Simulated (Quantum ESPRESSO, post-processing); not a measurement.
# 1T-VSe2, 1 layer: vacuum convergence, part 3 of 3

Aim: how far one choice must go before the vacuum level and the energy of 1T-VSe2, 1 layer stand still, and what it costs.

Quantum ESPRESSO 7.5; plane-wave DFT, PBE, GBRV ultrasoft pseudopotentials.

So far. Step 9 (Electrostatic potential): Counted from each run's own zero (the Fermi level), the vacuum level differs from the first run's by +1 meV.

### Step 10. SCF with pw.x: 10 Å of vacuum

Contents of c8.in:

```
&control
  prefix = 'c8'
  outdir = './out'
  pseudo_dir = './pseudo'
  calculation = 'scf'
  tprnfor = .true.
/
&system
  ibrav = 0
  nat = 3
  ntyp = 2
  ecutwfc = 40
  ecutrho = 200
  occupations = 'smearing'
  smearing = 'fd'
  degauss = 0.004
  nspin = 2
  starting_magnetization(2) = 0.17
/
&electrons
  conv_thr = 1e-07
  mixing_beta = 0.4
  electron_maxstep = 120
  mixing_mode = 'local-TF'
/
ATOMIC_SPECIES
  Se  78.9710  se_pbe_v1.uspp.F.UPF
  V   50.9415  v_pbe_v1.4.uspp.F.UPF
CELL_PARAMETERS angstrom
  3.33000000000000 0.00000000000000 0.00000000000000
  -1.66500000000000 2.88386459460218 0.00000000000000
  0.00000000000000 0.00000000000000 13.49176688798093
ATOMIC_POSITIONS crystal
  Se  0.666666666667 0.333333333333 0.370596382336
  V   0.000000000000 0.000000000000 0.500000000000
  Se  0.333333333333 0.666666666667 0.629403617664
K_POINTS automatic
  12 12 1 0 0 0
```

Run with:

```console
> OMP_NUM_THREADS=1 mpirun -n 4 pw.x -nk 4 -in c8.in > c8.out
```

What it wrote:

```text
[banner, memory and clock lines left out]
Program PWSCF v.7.5 starts
[...]
Message from routine setup:
[...]
number of electrons       =        25.00
     number of Kohn-Sham states=           17
     kinetic-energy cutoff     =      40.0000  Ry
     charge density cutoff     =     200.0000  Ry
[...]
number of k points=    19  Fermi-Dirac smearing, width (Ry)=  0.0040
[...]
Dense  grid:    41845 G-vectors     FFT dimensions: (  30,  30, 120)
[...]
negative rho (up, down):  1.080E-03 7.666E-04
     Starting wfcs are   18 randomized atomic wfcs
[...]
negative rho (up, down):  7.930E-04 1.089E-03
[...]
estimated scf accuracy    <       0.13118210 Ry
     total magnetization       =     1.11 Bohr mag/cell
     absolute magnetization    =     1.78 Bohr mag/cell
[...]
negative rho (up, down):  4.575E-04 1.580E-03
[...]
estimated scf accuracy    <       0.07030930 Ry
     total magnetization       =     1.00 Bohr mag/cell
     absolute magnetization    =     1.67 Bohr mag/cell
[...]
negative rho (up, down):  3.614E-04 1.730E-03
[...]
estimated scf accuracy    <       0.01544448 Ry
     total magnetization       =     0.90 Bohr mag/cell
     absolute magnetization    =     1.49 Bohr mag/cell
[...]
negative rho (up, down):  6.254E-04 1.424E-03
[...]
estimated scf accuracy    <       0.00345734 Ry
     total magnetization       =     0.83 Bohr mag/cell
     absolute magnetization    =     1.35 Bohr mag/cell
[...]
negative rho (up, down):  6.970E-04 1.360E-03
[...]
estimated scf accuracy    <       0.00178103 Ry
     total magnetization       =     0.83 Bohr mag/cell
     absolute magnetization    =     1.28 Bohr mag/cell
[...]
negative rho (up, down):  6.203E-04 1.440E-03
[...]
estimated scf accuracy    <       0.00051033 Ry
     total magnetization       =     0.78 Bohr mag/cell
     absolute magnetization    =     1.15 Bohr mag/cell
[...]
negative rho (up, down):  6.365E-04 1.422E-03
[...]
estimated scf accuracy    <       0.00013842 Ry
     total magnetization       =     0.74 Bohr mag/cell
     absolute magnetization    =     1.08 Bohr mag/cell
[...]
negative rho (up, down):  6.647E-04 1.404E-03
[...]
estimated scf accuracy    <       0.00002620 Ry
     total magnetization       =     0.74 Bohr mag/cell
     absolute magnetization    =     1.07 Bohr mag/cell
[...]
negative rho (up, down):  6.841E-04 1.428E-03
[...]
estimated scf accuracy    <       0.00000237 Ry
     total magnetization       =     0.73 Bohr mag/cell
     absolute magnetization    =     1.06 Bohr mag/cell
[...]
negative rho (up, down):  7.053E-04 1.456E-03
[...]
estimated scf accuracy    <       0.00000030 Ry
     total magnetization       =     0.74 Bohr mag/cell
     absolute magnetization    =     1.07 Bohr mag/cell
[...]
negative rho (up, down):  7.068E-04 1.460E-03
[...]
the Fermi energy is     1.5104 ev
!    total energy              =    -232.41220542 Ry
     estimated scf accuracy    <       0.00000006 Ry
     smearing contrib. (-TS)   =      -0.00112320 Ry
     internal energy E=F+TS    =    -232.41108222 Ry
[...]
one-electron contribution =    -498.99839194 Ry
     hartree contribution      =     252.08194640 Ry
     xc contribution           =     -78.87248818 Ry
     ewald contribution        =      93.37785150 Ry
     total magnetization       =     0.74 Bohr mag/cell
     absolute magnetization    =     1.07 Bohr mag/cell
     convergence has been achieved in  11 iterations
     negative rho (up, down):  7.068E-04 1.460E-03
[...]
Total force =     0.090582     Total SCF correction =     0.000044
[...]
```

Run time: 19 s. Hardware: 4 MPI ranks of Intel Xeon Platinum 8488C (Sapphire Rapids), shared host; peak memory 0.49 GiB; 76 s of CPU time.

This step gave:

- free energy: -3162.1291 eV
- energy at zero smearing: -3162.1215 eV
- Fermi energy: 1.510 eV
- site moments: -0.061, 0.7736, -0.061 μB

The program's own clock; routines nest. Time by routine:

```csv
routine,wall time (s),calls
PWSCF,18.55,1
electrons,15.52,1
c_bands,8.73,12
cegterg,5.37,120
h_psi,4.1,411
vloc_psi,3.2,411
sum_band,3.18,12
fftw,3.01,11924
init_run,2.24,1
mix_rho,1.42,12
newd,1.41,12
v_of_rho,1.05,12
fft,0.89,315
hinit0,0.84,1
```

### Step 11. Potential by pp.x

Contents of c8.pot.in:

```
&inputpp
  prefix = 'c8'
  outdir = './out'
  filplot = 'c8.pot.dat'
  plot_num = 11
/
```

Run with:

```console
> OMP_NUM_THREADS=1 mpirun -n 4 pp.x -in c8.pot.in > c8.pot.out
```

Elapsed: 1.9 s, on 4 MPI ranks; peak memory 0.11 GiB; 6.4 s of CPU time.

Counted from each run's own zero (the Fermi level), the vacuum level differs from the first run's by +1 meV.

### Step 12. Ground state: 8 Å of vacuum

c10.in, as its differences from the input of step 10:

```diff
@@ -1,3 +1,3 @@
 &control
-  prefix = 'c8'
+  prefix = 'c10'
   outdir = './out'
@@ -31,7 +31,7 @@
   -1.66500000000000 2.88386459460218 0.00000000000000
-  0.00000000000000 0.00000000000000 13.49176688798093
+  0.00000000000000 0.00000000000000 11.49176688798093
 ATOMIC_POSITIONS crystal
-  Se  0.666666666667 0.333333333333 0.370596382336
+  Se  0.666666666667 0.333333333333 0.348075281982
   V   0.000000000000 0.000000000000 0.500000000000
-  Se  0.333333333333 0.666666666667 0.629403617664
+  Se  0.333333333333 0.666666666667 0.651924718018
 K_POINTS automatic
```

Run with:

```console
> OMP_NUM_THREADS=1 mpirun -n 4 pw.x -nk 4 -in c10.in > c10.out
```

What it wrote:

```text
[banner, memory and clock lines left out]
Program PWSCF v.7.5 starts
[...]
Message from routine setup:
[...]
number of electrons       =        25.00
     number of Kohn-Sham states=           17
     kinetic-energy cutoff     =      40.0000  Ry
     charge density cutoff     =     200.0000  Ry
[...]
number of k points=    19  Fermi-Dirac smearing, width (Ry)=  0.0040
[...]
Dense  grid:    35635 G-vectors     FFT dimensions: (  30,  30, 100)
[...]
negative rho (up, down):  1.092E-03 7.724E-04
     Starting wfcs are   18 randomized atomic wfcs
[...]
negative rho (up, down):  8.106E-04 1.112E-03
[...]
estimated scf accuracy    <       0.13187722 Ry
     total magnetization       =     1.11 Bohr mag/cell
     absolute magnetization    =     1.78 Bohr mag/cell
[...]
negative rho (up, down):  4.680E-04 1.614E-03
[...]
estimated scf accuracy    <       0.07014065 Ry
     total magnetization       =     1.00 Bohr mag/cell
     absolute magnetization    =     1.66 Bohr mag/cell
[...]
negative rho (up, down):  3.712E-04 1.766E-03
[...]
estimated scf accuracy    <       0.01506562 Ry
     total magnetization       =     0.90 Bohr mag/cell
     absolute magnetization    =     1.49 Bohr mag/cell
[...]
negative rho (up, down):  6.430E-04 1.452E-03
[...]
estimated scf accuracy    <       0.00321583 Ry
     total magnetization       =     0.83 Bohr mag/cell
     absolute magnetization    =     1.35 Bohr mag/cell
[...]
negative rho (up, down):  7.073E-04 1.396E-03
[...]
estimated scf accuracy    <       0.00146289 Ry
     total magnetization       =     0.83 Bohr mag/cell
     absolute magnetization    =     1.27 Bohr mag/cell
[...]
negative rho (up, down):  6.342E-04 1.472E-03
[...]
estimated scf accuracy    <       0.00029338 Ry
     total magnetization       =     0.78 Bohr mag/cell
     absolute magnetization    =     1.15 Bohr mag/cell
[...]
negative rho (up, down):  6.492E-04 1.455E-03
[...]
estimated scf accuracy    <       0.00006417 Ry
     total magnetization       =     0.75 Bohr mag/cell
     absolute magnetization    =     1.10 Bohr mag/cell
[...]
negative rho (up, down):  6.667E-04 1.442E-03
[...]
estimated scf accuracy    <       0.00000712 Ry
     total magnetization       =     0.75 Bohr mag/cell
     absolute magnetization    =     1.09 Bohr mag/cell
[...]
negative rho (up, down):  6.718E-04 1.446E-03
[...]
estimated scf accuracy    <       0.00000066 Ry
     total magnetization       =     0.74 Bohr mag/cell
     absolute magnetization    =     1.08 Bohr mag/cell
[...]
negative rho (up, down):  6.722E-04 1.445E-03
[...]
estimated scf accuracy    <       0.00000015 Ry
     total magnetization       =     0.74 Bohr mag/cell
     absolute magnetization    =     1.08 Bohr mag/cell
[...]
negative rho (up, down):  6.720E-04 1.442E-03
[...]
the Fermi energy is     2.6319 ev
!    total energy              =    -232.41215944 Ry
     estimated scf accuracy    <       0.00000007 Ry
     smearing contrib. (-TS)   =      -0.00111977 Ry
     internal energy E=F+TS    =    -232.41103968 Ry
[...]
one-electron contribution =    -373.13250497 Ry
     hartree contribution      =     190.17956044 Ry
     xc contribution           =     -78.87320237 Ry
     ewald contribution        =      29.41510723 Ry
     total magnetization       =     0.74 Bohr mag/cell
     absolute magnetization    =     1.08 Bohr mag/cell
     convergence has been achieved in  11 iterations
     negative rho (up, down):  6.720E-04 1.442E-03
[...]
Total force =     0.090521     Total SCF correction =     0.000165
[...]
```

Wall time 16 s (4 MPI ranks); peak memory 0.45 GiB.

Numbers from this step:

* free energy: -3162.1285 eV
* energy at zero smearing: -3162.1209 eV
* Fermi energy: 2.632 eV
* absolute magnetization: 1.08 μB
* site moments: -0.0623, 0.7805, -0.0623 μB

The program's own clock; routines nest. Time by routine:

```csv
routine,wall time (s),calls
PWSCF,15.42,1
electrons,12.82,1
c_bands,7.06,12
cegterg,5.24,120
h_psi,3.91,418
vloc_psi,3.01,418
fftw,2.89,11850
sum_band,2.57,12
init_run,1.87,1
mix_rho,1.37,12
v_of_rho,1.13,12
newd,0.83,12
hinit0,0.82,1
fft,0.81,315
```

### Step 13. Potential by pp.x

Contents of c10.pot.in:

```
&inputpp
  prefix = 'c10'
  outdir = './out'
  filplot = 'c10.pot.dat'
  plot_num = 11
/
```

Run with:

```console
> OMP_NUM_THREADS=1 mpirun -n 4 pp.x -in c10.pot.in > c10.pot.out
```

The job ended after 1.5 s (4 MPI ranks; peak memory 0.11 GiB; 4.9 s of CPU time).

Read from the output:

* potential in the middle of the vacuum, over the Fermi level: 4.907 eV

Counted from each run's own zero (the Fermi level), the vacuum level differs from the first run's by -7 meV.

### Step 14. The series side by side

All levels:

```csv
level,vacuum level over the Fermi level (eV),its change from the first (meV),energy from the first (meV an atom),SCF iterations,wall time (s),peak memory (GiB),CPU time (s)
24 Å of vacuum,4.914,0,0,16,62.14,0.8,247.4
18 Å of vacuum,4.915,0.1953,0.003832,15,44.84,0.66,178.2
14 Å of vacuum,4.915,0.4131,0.01474,14,38.64,0.57,153.4
12 Å of vacuum,4.915,0.9371,0.006531,13,26.82,0.54,106.1
10 Å of vacuum,4.915,0.6633,0.02816,11,19.34,0.49,76.28
8 Å of vacuum,4.907,-6.943,0.2289,11,16.21,0.45,63.77
```

### Step 15. What came out

| Quantity | Value |
| --- | --- |
| vacuum level over the Fermi level, 24 Å of vacuum | 4.914 eV |
| cheapest step of the main series that, with all steps before it, keeps the vacuum level within 20 meV of the first | 8 Å of vacuum: -7 meV, 64 s of CPU time against 4.1 min |
| setting with the largest shift of the level | 8 Å of vacuum: -7 meV |

What this shows: The cheapest step of the main series that, with all steps before it, keeps the vacuum level within 20 meV of the first is 8 Å of vacuum: -7 meV, 64 s of CPU time against 4.1 min. Over the series the energy moves by up to 0.229 meV an atom and the vacuum level by up to 7 meV. The level is read in the middle of the vacuum, where a short gap still holds the tails of both faces. The times come from a shared host and are rough. Peak memory is sampled during the run and can miss the peak. The geometry is as built, not relaxed.

[Logs are printed without paths, hosts, clocks, repeated set-up lines and the standing remarks that a program may print on its own settings, such as how far it seeks lower states.]

[Hosts, paths, dates, database ids (printed as entryN), source tags and the programs' standing remarks are cut or masked in the printed files.]

[Maps of the electrostatic potential energy from the unnamed code leave out the sawtooth potential of an applied field or a dipole correction, so their vacuum need not be flat; planar profiles and work functions include it.]
